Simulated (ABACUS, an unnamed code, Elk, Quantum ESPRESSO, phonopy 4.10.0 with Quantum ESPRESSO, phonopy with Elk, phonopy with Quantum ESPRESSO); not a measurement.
**SrV (Pm-3m): zone-centre modes from displaced atoms**

Is this structure of SrV (Pm-3m) stable at the zone centre, and do the programs agree?

Main program and level: Quantum ESPRESSO 7.5; DFT PBEsol, scalar-relativistic, plane waves, PseudoDojo norm-conserving pseudopotentials (first level).

The structure was built from a prototype and need not be the compound's stable phase.

## (1) The structure

It takes space group Pm-3m (No. 221, cubic). The conventional cell has a = 4.026 Å, b = 4.026 Å, c = 4.026 Å, α = 90.00°, β = 90.00°, γ = 90.00°. Sr has 8 V at 3.49 Å nearest. Nearest to V lie 8 Sr at 3.49 Å. Farther neighbours are not listed.

## (2) A probe with smearing

A cheap run with smearing and empty bands tells whether the crystal has a gap, which sets the smearing width and the k meshes later on.

This step: DFT PBEsol, scalar-relativistic, plane waves, PAW; PAW set soft_1 (unnamed code).

input.yaml

```yaml
crystal:
  lattice:
    - [4.02618241, 0.0, 0.0]
    - [0.0, 4.02618241, 0.0]
    - [0.0, 0.0, 4.02618241]
  atoms:
    - { symbol: Sr, position: [0.0, 0.0, 0.0] }
    - { symbol: V, position: [0.5, 0.5, 0.5] }
kpoints:
  mp_grid: { grid: [4, 4, 4] }
hamiltonian:
  xc: pbesol
  pseudopotentials: { kind: paw, paw: { folder: soft_1 }, xc_functional: pbe }
scf:
  occupations: { method: gaussian, width: 0.1 }
output:
  forces: true
  stress: true
  eigenvalues: true
```

Started as:

```console
$ dft run input.yaml --threads 2 --pin off --max-ram 5120MiB --backend cpu --events-out ev --progress --plain --runs-dir out
```

Numbers of over 12 decimals in the logs are rounded to 6 here.

Output:

```text
Engine: dft, x86_64-unknown-linux-gnu
Pseudopotentials: kind: paw
Pseudopotential: Sr, paw, valence charge 10, recommended cutoff 420 eV (normal), soft_1/Sr.paw
Pseudopotential: V, paw, valence charge 13, recommended cutoff 420 eV (normal), soft_1/V.paw
Functional definition: PBEsol
  exchange = pbesol_x
  correlation = pbesol_c
Crystal: 2 atoms, lattice volume = 65.265 Å³
Basis set: ecut = 420 eV, 1309 PW (Γ), exchange–correlation on 54×54×54 points (8 copies of the dense FFT grid, shifted against one another)
Bands: 16, of which v1, the nominal top of the filled ones, is band 12 counted from 1 (11 counted from 0)
Symmetry: 48 space group operations
Space group: Pm-3m (ITA 221), of the structure as read, at distance tolerance 4.0e-5 Å
k-points: 10 of 64
Non-local potential: Sr, projectors of the file, l = 0: 3, l = 1: 2, l = 2: 2
Non-local potential: V, projectors of the file, l = 0: 3, l = 1: 2, l = 2: 3, l = 3: 1
[...]
E_ewald      = -1737.708065
  E_core_change = 0.284027  (= ΣΔE_core)
  E_smearing   = -0.042727  (= −TS)
  E_closure    = -0.000000  (closes the sum)
  Σ components = -6374.045053   (vs F -6374.045053, Δ=0.00e0)
--- Forces (eV/Å), atoms counted from 1 ---
  atom   1  Sr     0.00000000     0.00000000     0.00000000
  atom   2  V      0.00000000    -0.00000000    -0.00000000
  max |Σ_I F_I| component: 1.03e-28 eV/Å
--- Stress (GPa, compression-positive) ---
       -5.914166      -0.000000       0.000000
        0.000000      -5.914166       0.000000
        0.000000       0.000000      -5.914166
  P = ⅓ Tr σ = -5.9142 GPa (-59.142 kbar)
--- Band table (eV; the first three rows and the last of 10) ---
  k-point 0: bands = [... 8 lower, 2.9246, 6.3272, 6.3272, 7.5525, 7.5525, 7.5525, 10.1276, 10.1276]
  k-point 1: bands = [... 8 lower, 3.6520, 6.4556, 6.5791, 7.4746, 7.4746, 7.6141, 9.2079, 9.8168]
  k-point 2: bands = [... 8 lower, 5.2990, 5.5716, 6.9021, 7.4042, 7.4042, 7.6780, 8.1084, 9.4175]
  k-point 9: bands = [... 8 lower, 6.9463, 6.9463, 6.9463, 7.3627, 7.3627, 7.3627, 7.9882, 7.9882]
[key lines of the parts left out:]
SCF converged after 8 iterations
Free energy (F): -6374.045053 eV
Fermi energy:    7.144515 eV
```

It took 0.54 s on 2 threads of Intel Xeon Platinum 8375C at 2.90GHz (Ice Lake), shared host; peak memory 0.39 GiB.

Numbers from this step:

```
pressure          : -5.914 GPa
volume per atom   : 32.63 Å³
gap on the k-mesh : 0 eV
```

No gap opens on this mesh, so smearing is kept; the start stands at -5.9 GPa.

## (3) Relaxing the cell, ABACUS PBEsol

A level has its own equilibrium cell, which is sought here; levels that aren't relaxed below take the first one's cell. Plane waves with PseudoDojo NC potentials: the basis doesn't move with the atoms and converges with the cutoff.

This step: DFT PBEsol, scalar-relativistic, plane waves, PseudoDojo norm-conserving pseudopotentials (ABACUS 3.10.1).

relax.py

```python
import os
import numpy as np
from ase.io import read, write
import re
import subprocess
from ase.calculators.calculator import Calculator, all_changes
from ase.data import atomic_masses, atomic_numbers
from ase.units import Bohr, GPa
from ase.constraints import FixSymmetry
from ase.optimize import BFGS
from ase.filters import FrechetCellFilter

INPUT = """INPUT_PARAMETERS
calculation scf
basis_type pw
dft_functional pbesol
ecutwfc 88.0
pseudo_dir ../pseudo
smearing_method fd
smearing_sigma 0.00735
scf_thr 1e-10
scf_nmax 200
mixing_type broyden
mixing_beta 0.5
symmetry 1
cal_force 1
cal_stress 1
"""
KPT = "K_POINTS\n0\nGamma\n10 10 10 0 0 0\n"


class Abacus(Calculator):
    implemented_properties = ['energy', 'free_energy', 'forces', 'stress']

    def calculate(self, atoms=None, properties=None, system_changes=all_changes):
        super().calculate(atoms, properties, system_changes)
        a, d = self.atoms, self.directory
        elements = list(dict.fromkeys(a.symbols))
        stru = 'ATOMIC_SPECIES\n' + ''.join(f'{e} {atomic_masses[atomic_numbers[e]]:.4f} {e}.upf\n' for e in elements)
        stru += f'\nLATTICE_CONSTANT\n{1 / Bohr:.10f}\n\nLATTICE_VECTORS\n' + ''.join('%.10f %.10f %.10f\n' % tuple(v) for v in a.cell)
        stru += '\nATOMIC_POSITIONS\nDirect\n'
        for e in elements:
            x = a.get_scaled_positions(wrap=False)[a.symbols == e]
            stru += f'\n{e}\n0.0\n{len(x)}\n' + ''.join('%.10f %.10f %.10f 1 1 1\n' % tuple(v) for v in x)
        os.makedirs(d, exist_ok=True)
        for name, text in (('INPUT', INPUT), ('KPT', KPT), ('STRU', stru)):
            open(f'{d}/{name}', 'w').write(text)
        subprocess.run('abacus > abacus.out', shell=True, cwd=d, check=True)
        log = open(f'{d}/OUT.ABACUS/running_scf.log').read()
        if 'convergence has not been achieved' in log:
            raise RuntimeError('SCF not converged')
        rows = lambda head, n, k: np.array([l.split()[-3:] for l in log.split(head)[-1].split('\n') if len(l.split()) == k and re.search(r'\d\.\d', l)][:n], float)
        self.results['energy'] = self.results['free_energy'] = float(re.findall(r'!FINAL_ETOT_IS\s+(\S+)', log)[-1])
        self.results['forces'] = rows('TOTAL-FORCE (eV/Angstrom)', len(a), 4)
        if 'TOTAL-STRESS' in log:
            self.results['stress'] = -rows('TOTAL-STRESS (KBAR)', 3, 3).flat[[0, 4, 8, 5, 2, 1]] * 0.1 * GPa


def calculator(label):
    return Abacus(directory=label)

atoms = read('POSCAR')
atoms.set_constraint(FixSymmetry(atoms, symprec=1e-3))
atoms.calc = calculator('relax')
opt = BFGS(FrechetCellFilter(atoms), trajectory='relax.traj')
if not opt.run(fmax=0.002, steps=80):
    raise RuntimeError('relaxation not converged')
print('cell', atoms.cell.cellpar().round(4), 'volume per atom', round(atoms.get_volume() / len(atoms), 4))
```

POSCAR

```
Sr V 
 1.0000000000000000
     4.0261824099999997    0.0000000000000000    0.0000000000000000
     0.0000000000000000    4.0261824099999997    0.0000000000000000
     0.0000000000000000    0.0000000000000000    4.0261824099999997
 Sr  V  
   1   1
Direct
  0.0000000000000000  0.0000000000000000  0.0000000000000000
  0.5000000000000000  0.5000000000000000  0.5000000000000000
```

Started as:

```console
$ OMP_NUM_THREADS=2 python relax.py
```

Output:

```text
Info: Local MPI proc number: 1,OpenMP thread number: 2,Total thread number: 2,Local thread limit: 64
Info: Local MPI proc number: 1,OpenMP thread number: 2,Total thread number: 2,Local thread limit: 64
```

The run was cut off at its time limit.

The time allotted to this level ran out, so this level gives no phonons.

## (4) Relaxing the cell, Quantum ESPRESSO PBEsol

A level has its own equilibrium cell, which is sought here; levels that aren't relaxed below take the first one's cell. Plane waves with PseudoDojo NC potentials: the basis doesn't move with the atoms and converges with the cutoff.

This step: DFT PBEsol, scalar-relativistic, plane waves, PseudoDojo norm-conserving pseudopotentials (Quantum ESPRESSO 7.5).

relax.py

```python
import os
import numpy as np
from ase.io import read, write
from ase.calculators.espresso import Espresso, EspressoProfile
from ase.constraints import FixSymmetry
from ase.optimize import BFGS
from ase.filters import FrechetCellFilter

def calculator(label):
    return Espresso(profile=EspressoProfile(command='mpirun -n 2 pw.x -nk 2', pseudo_dir=os.path.abspath('pseudo')), directory=label,
                    pseudopotentials={'Sr': 'Sr.upf', 'V': 'V.upf'}, kpts=(10, 10, 10),
                    input_data=dict(ecutwfc=88.0, ecutrho=352.0, occupations='smearing', smearing='fd', degauss=0.00735, conv_thr=1e-10,
                                    mixing_beta=0.7, electron_maxstep=200, tprnfor=True, tstress=True))

atoms = read('POSCAR')
atoms.set_constraint(FixSymmetry(atoms, symprec=1e-3))
atoms.calc = calculator('relax')
opt = BFGS(FrechetCellFilter(atoms), trajectory='relax.traj')
if not opt.run(fmax=0.002, steps=80):
    raise RuntimeError('relaxation not converged')
print('cell', atoms.cell.cellpar().round(4), 'volume per atom', round(atoms.get_volume() / len(atoms), 4))
```

POSCAR is that of step 3.

Started as:

```console
$ python relax.py
```

Output:

```text
[clock times left out]
Step          Energy          fmax
BFGS:    0    -2933.338393        1.113410
BFGS:    1    -2933.389409        1.024962
BFGS:    2    -2933.628465        0.225259
BFGS:    3    -2933.638197        0.028733
BFGS:    4    -2933.638358        0.000533
cell [ 3.6967  3.6967  3.6967 90.     90.     90.    ] volume per atom 25.258
```

The steps of the relaxation:

```tsv
step	energy less that of the first step (eV)	volume (Å³)
1	0.0000	65.26
2	-0.0510	63.73
3	-0.2901	48.33
4	-0.2998	50.80
5	-0.3000	50.52
```

```tsv
conventional cell, symmetrised	before	after	change
a (Å)	4.026	3.697	-8.2 %
b (Å)	4.026	3.697	-8.2 %
c (Å)	4.026	3.697	-8.2 %
volume (Å³/atom)	32.63	25.26	-22.6 %
```

The relaxed structure:

```
Sr V
1.0
     3.69666    0.00000    0.00000
     0.00000    3.69666    0.00000
     0.00000    0.00000    3.69666
Sr V
1 1
Direct
  0.00000 0.00000 0.00000
  0.50000 0.50000 0.50000
```

Worked out from the results:

| Item | Value |
| --- | --- |
| volume per atom | 25.26 Å³ |

The cutoff is raised for this step, since the stress converges more slowly than the forces and a low one would shrink the cell.

## (5) Displaced cells, Quantum ESPRESSO PBEsol (own cell)

At the zone centre all cells move alike, so single atoms of the unit cell are moved, by 0.02 Å along the few directions that symmetry leaves unlike.

forces.py

```python
import os
import numpy as np
from ase.io import read, write
from ase.calculators.espresso import Espresso, EspressoProfile
from glob import glob

def calculator(label):
    return Espresso(profile=EspressoProfile(command='mpirun -n 2 pw.x -nk 2', pseudo_dir=os.path.abspath('pseudo')), directory=label,
                    pseudopotentials={'Sr': 'Sr.upf', 'V': 'V.upf'}, kpts=(10, 10, 10),
                    input_data=dict(ecutwfc=76.0, ecutrho=304.0, occupations='smearing', smearing='fd', degauss=0.00735, conv_thr=1e-10,
                                    mixing_beta=0.7, electron_maxstep=200, tprnfor=True, tstress=False))

forces = []
for name in sorted(glob('POSCAR-*')):
    atoms = read(name, format='vasp')
    atoms.calc = calculator(name.replace('POSCAR', 'disp'))
    forces.append(atoms.get_forces())
    print(name, 'energy', round(atoms.get_potential_energy(), 6), 'eV  largest force', round(float(abs(forces[-1]).max()), 5), 'eV/A', flush=True)
np.save('forces.npy', np.array(forces))
```

POSCAR

```
Sr V 
 1.0000000000000000
     3.6966635999999999    0.0000000000000000    0.0000000000000000
     0.0000000000000000    3.6966635999999999    0.0000000000000000
     0.0000000000000000    0.0000000000000000    3.6966635999999999
 Sr  V  
   1   1
Direct
  0.0000000000000000  0.0000000000000000  0.0000000000000000
  0.4999999999999999  0.4999999999999999  0.4999999999999999
```

displace.py

```python
import phonopy
from phonopy.interface.calculator import read_crystal_structure, write_supercells_with_displacements

cell, info = read_crystal_structure('POSCAR', interface_mode='vasp')
ph = phonopy.Phonopy(cell, supercell_matrix=[1, 1, 1], primitive_matrix='P')
ph.generate_displacements(distance=0.02)
write_supercells_with_displacements('vasp', ph.supercell, ph.supercells_with_displacements)
ph.save('phonopy_disp.yaml')
print(len(ph.supercells_with_displacements), 'displaced supercells of', len(ph.supercell), 'atoms')
```

Started as:

```console
$ python displace.py
$ python forces.py
```

Output:

```text
POSCAR-001 energy -2933.634549 eV  largest force 0.07421 eV/A
POSCAR-002 energy -2933.634539 eV  largest force 0.07461 eV/A
```

The largest force component is 0.075 eV/Å.

## (6) Force constants by phonopy, Quantum ESPRESSO PBEsol (own cell)

Forces over shifts give the constants, symmetry fills in the rest, and the drift of the forces is removed so that the acoustic modes vanish at Γ.

phonons.py

```python
import numpy as np
import phonopy

ph = phonopy.load('phonopy_disp.yaml', produce_fc=False, is_nac=False)
f = np.load('forces.npy')
ph.forces = f - f.mean(axis=1, keepdims=True)
ph.produce_force_constants()
ph.symmetrize_force_constants()
ph.run_qpoints([[0, 0, 0]])
print('THz', np.round(ph.qpoints.frequencies[0], 3))
ph.set_irreps([0, 0, 0], degeneracy_tolerance=0.05)
ph.show_irreps()
```

Started as:

```console
$ python phonons.py
```

Output:

```text
THz [-0.     0.     0.     5.313  5.313  5.313]

-------------------------------
  Irreducible representations
-------------------------------
q-point: [0. 0. 0.]
Point group: m-3m
Point group at q-point: m-3m

Original rotation matrices:

     1         2         3         4         5         6
 --------  --------  --------  --------  --------  --------
  1  0  0  -1  0  0   0 -1  0   0  1  0  -1  0  0   1  0  0
  0  1  0   0 -1  0   1  0  0  -1  0  0   0 -1  0   0  1  0
  0  0  1   0  0 -1   0  0  1   0  0 -1   0  0  1   0  0 -1

     7         8         9        10        11        12
 --------  --------  --------  --------  --------  --------
  0  1  0   0 -1  0   1  0  0  -1  0  0   0 -1  0   0  1  0
 -1  0  0   1  0  0   0 -1  0   0  1  0  -1  0  0   1  0  0
  0  0  1   0  0 -1   0  0 -1   0  0  1   0  0 -1   0  0  1

    13        14        15        16        17        18
 --------  --------  --------  --------  --------  --------
 -1  0  0   1  0  0   0  1  0   0 -1  0   0  0  1   0  0 -1
  0  1  0   0 -1  0   1  0  0  -1  0  0   1  0  0  -1  0  0
  0  0 -1   0  0  1   0  0 -1   0  0  1   0  1  0   0 -1  0

    19        20        21        22        23        24
 --------  --------  --------  --------  --------  --------
  0  0  1   0  0 -1   0  0  1   0  0 -1   0  0  1   0  0 -1
  0 -1  0   0  1  0  -1  0  0   1  0  0   0  1  0   0 -1  0
  1  0  0  -1  0  0   0 -1  0   0  1  0  -1  0  0   1  0  0

    25        26        27        28        29        30
 --------  --------  --------  --------  --------  --------
  0  0 -1   0  0  1   0  0 -1   0  0  1   0  0 -1   0  0  1
  1  0  0  -1  0  0   0 -1  0   0  1  0  -1  0  0   1  0  0
  0 -1  0   0  1  0  -1  0  0   1  0  0   0  1  0   0 -1  0

    31        32        33        34        35        36
 --------  --------  --------  --------  --------  --------
  0  0 -1   0  0  1   0  1  0   0 -1  0   1  0  0  -1  0  0
[...]
37        38        39        40        41        42
 --------  --------  --------  --------  --------  --------
[...]
43        44        45        46        47        48
 --------  --------  --------  --------  --------  --------
[...]
Transformation matrix:

 1.000  0.000  0.000
 0.000  1.000  0.000
 0.000  0.000  1.000

Rotation matrices after transformation matrix:

     E         i        C4        S4       C4^2       sgh
 --------  --------  --------  --------  --------  --------
[...]
C4        S4       C4^2       sgh       C2        sgd
 --------  --------  --------  --------  --------  --------
[...]
C4^2       sgh       C2        sgd       C3        S6
 --------  --------  --------  --------  --------  --------
[...]
C2        sgd       C3        S6        C4        S4
 --------  --------  --------  --------  --------  --------
[...]
C3        S6        C2        sgd       C3        S6
 --------  --------  --------  --------  --------  --------
[...]
C4        S4        C3        S6        C4        S4
 --------  --------  --------  --------  --------  --------
[...]
0  1  0   0 -1  0   0  0  1   0  0 -1   0  0  1   0  0 -1
  1  0  0  -1  0  0   1  0  0  -1  0  0   0 -1  0   0  1  0

    C3        S6        C2        sgd       C3        S6
 --------  --------  --------  --------  --------  --------
  0 -1  0   0  1  0  -1  0  0   1  0  0   0 -1  0   0  1  0
  0  0  1   0  0 -1   0  0  1   0  0 -1   0  0 -1   0  0  1
 -1  0  0   1  0  0   0  1  0   0 -1  0   1  0  0  -1  0  0

    C2        sgd       C3        S6        C4        S4
 --------  --------  --------  --------  --------  --------
 -1  0  0   1  0  0   0  1  0   0 -1  0   1  0  0  -1  0  0
  0  0 -1   0  0  1   0  0 -1   0  0  1   0  0 -1   0  0  1
  0 -1  0   0  1  0  -1  0  0   1  0  0   0  1  0   0 -1  0

Character table:

  1 (  -0.000): T1u
    ( 3,   0.0) ( 3, 180.0) ( 1,   0.0) ( 1, 180.0) ( 1, 180.0) ( 1,   0.0)
    ( 1,   0.0) ( 1, 180.0) ( 1, 180.0) ( 1,   0.0) ( 1, 180.0) ( 1,   0.0)
    ( 1, 180.0) ( 1,   0.0) ( 1, 180.0) ( 1,   0.0) ( 0,   0.0) ( 0,   0.0)
    ( 1, 180.0) ( 1,   0.0) ( 0,   0.0) ( 0,   0.0) ( 1,   0.0) ( 1, 180.0)
    ( 0,   0.0) ( 0,   0.0) ( 1, 180.0) ( 1,   0.0) ( 0,   0.0) ( 0,   0.0)
    ( 1,   0.0) ( 1, 180.0) ( 0,   0.0) ( 0,   0.0) ( 1,   0.0) ( 1, 180.0)
    ( 0,   0.0) ( 0,   0.0) ( 1, 180.0) ( 1,   0.0) ( 0,   0.0) ( 0,   0.0)
    ( 1, 180.0) ( 1,   0.0) ( 0,   0.0) ( 0,   0.0) ( 1,   0.0) ( 1, 180.0)

  4 (   5.313): T1u
    ( 3,   0.0) ( 3, 180.0) ( 1,   0.0) ( 1, 180.0) ( 1, 180.0) ( 1,   0.0)
    ( 1,   0.0) ( 1, 180.0) ( 1, 180.0) ( 1,   0.0) ( 1, 180.0) ( 1,   0.0)
    ( 1, 180.0) ( 1,   0.0) ( 1, 180.0) ( 1,   0.0) ( 0,   0.0) ( 0,   0.0)
    ( 1, 180.0) ( 1,   0.0) ( 0,   0.0) ( 0,   0.0) ( 1,   0.0) ( 1, 180.0)
    ( 0,   0.0) ( 0,   0.0) ( 1, 180.0) ( 1,   0.0) ( 0,   0.0) ( 0,   0.0)
    ( 1,   0.0) ( 1, 180.0) ( 0,   0.0) ( 0,   0.0) ( 1,   0.0) ( 1, 180.0)
    ( 0,   0.0) ( 0,   0.0) ( 1, 180.0) ( 1,   0.0) ( 0,   0.0) ( 0,   0.0)
    ( 1, 180.0) ( 1,   0.0) ( 0,   0.0) ( 0,   0.0) ( 1,   0.0) ( 1, 180.0)
```

Worked out from the results:

```yaml
highest_optical_zone_centre_mode_no_lo_to_term: 177.2 cm⁻¹
lowest_optical_zone_centre_mode: 177.2 cm⁻¹
```

No LO-TO term; unit eigenvectors of the mass-weighted matrix. Modes at Γ, with each element's share of the kinetic energy:

```tsv
mode	frequency (cm⁻¹)	symmetry	Sr %	V %
1	0.0	T1u	63	37
2	0.0	T1u	63	37
3	0.0	T1u	63	37
4	177.2	T1u	37	63
5	177.2	T1u	37	63
6	177.2	T1u	37	63
```

Displacements in mode 5 (177.2 cm⁻¹), the largest set to 1:
```
Sr1  0.00  0.00 -0.58
V2   0.00  0.00  1.00
```

The lowest optical mode at Γ lies at 177 cm⁻¹.

## (7) Displaced cells, Elk PBEsol

An all-electron basis needs no pseudopotential; its forces carry a basis error. Each shift is made both ways, which removes forces left at rest.

This step: DFT PBEsol, all-electron LAPW, scalar-relativistic valence (Elk 11.2.3 (patched)).

forces.py

```python
import os
import numpy as np
from ase.io import read, write
from ase.calculators.elk import ELK, ElkProfile
from glob import glob

def calculator(label):
    return ELK(profile=ElkProfile(command='elk', sppath=os.path.abspath('species') + '/'), directory=label, tasks=[0], xctype=22, ngridk=np.array((12, 12, 12)),
               rgkmax=7.5, gmaxvr=14.0, lmaxo=8, lmaxapw=10, stype=3, swidth=0.00367, epspot=1e-8, epsengy=1e-6, maxscl=200, mixtype=3, nempty=6)

forces = []
for name in sorted(glob('POSCAR-*')):
    atoms = read(name, format='vasp')
    atoms.calc = calculator(name.replace('POSCAR', 'disp'))
    forces.append(atoms.get_forces())
    print(name, 'energy', round(atoms.get_potential_energy(), 6), 'eV  largest force', round(float(abs(forces[-1]).max()), 5), 'eV/A', flush=True)
np.save('forces.npy', np.array(forces))
```

POSCAR is that of step 5.

Changes to displace.py since step 5:

```diff
@@ -5,3 +5,3 @@
 ph = phonopy.Phonopy(cell, supercell_matrix=[1, 1, 1], primitive_matrix='P')
-ph.generate_displacements(distance=0.02)
+ph.generate_displacements(distance=0.03, is_plusminus=True)
 write_supercells_with_displacements('vasp', ph.supercell, ph.supercells_with_displacements)
```

Started as:

```console
$ python displace.py
$ OMP_NUM_THREADS=2 python forces.py
```

Output:

```text
POSCAR-001 energy -112278.261258 eV  largest force 0.11663 eV/A
POSCAR-002 energy -112278.261262 eV  largest force 0.11663 eV/A
POSCAR-003 energy -112278.261262 eV  largest force 0.11663 eV/A
POSCAR-004 energy -112278.261258 eV  largest force 0.11663 eV/A
```

Worked out from the results:

| Item | Value |
| --- | --- |
| net force left over, by displaced cell | 0, 0, 0, 0 eV/Å |

The largest force component is 0.12 eV/Å.

(Continued in part 2 of 2.)

[Host names and launcher messages were left out of these logs when they were recorded.]

[Logs are printed without paths, hosts, clocks, repeated set-up lines and the standing remarks that a program may print on its own settings, such as how far it seeks lower states.]

[Hosts, paths, dates, database ids (printed as entryN), source tags and the programs' standing remarks are cut or masked in the printed files.]
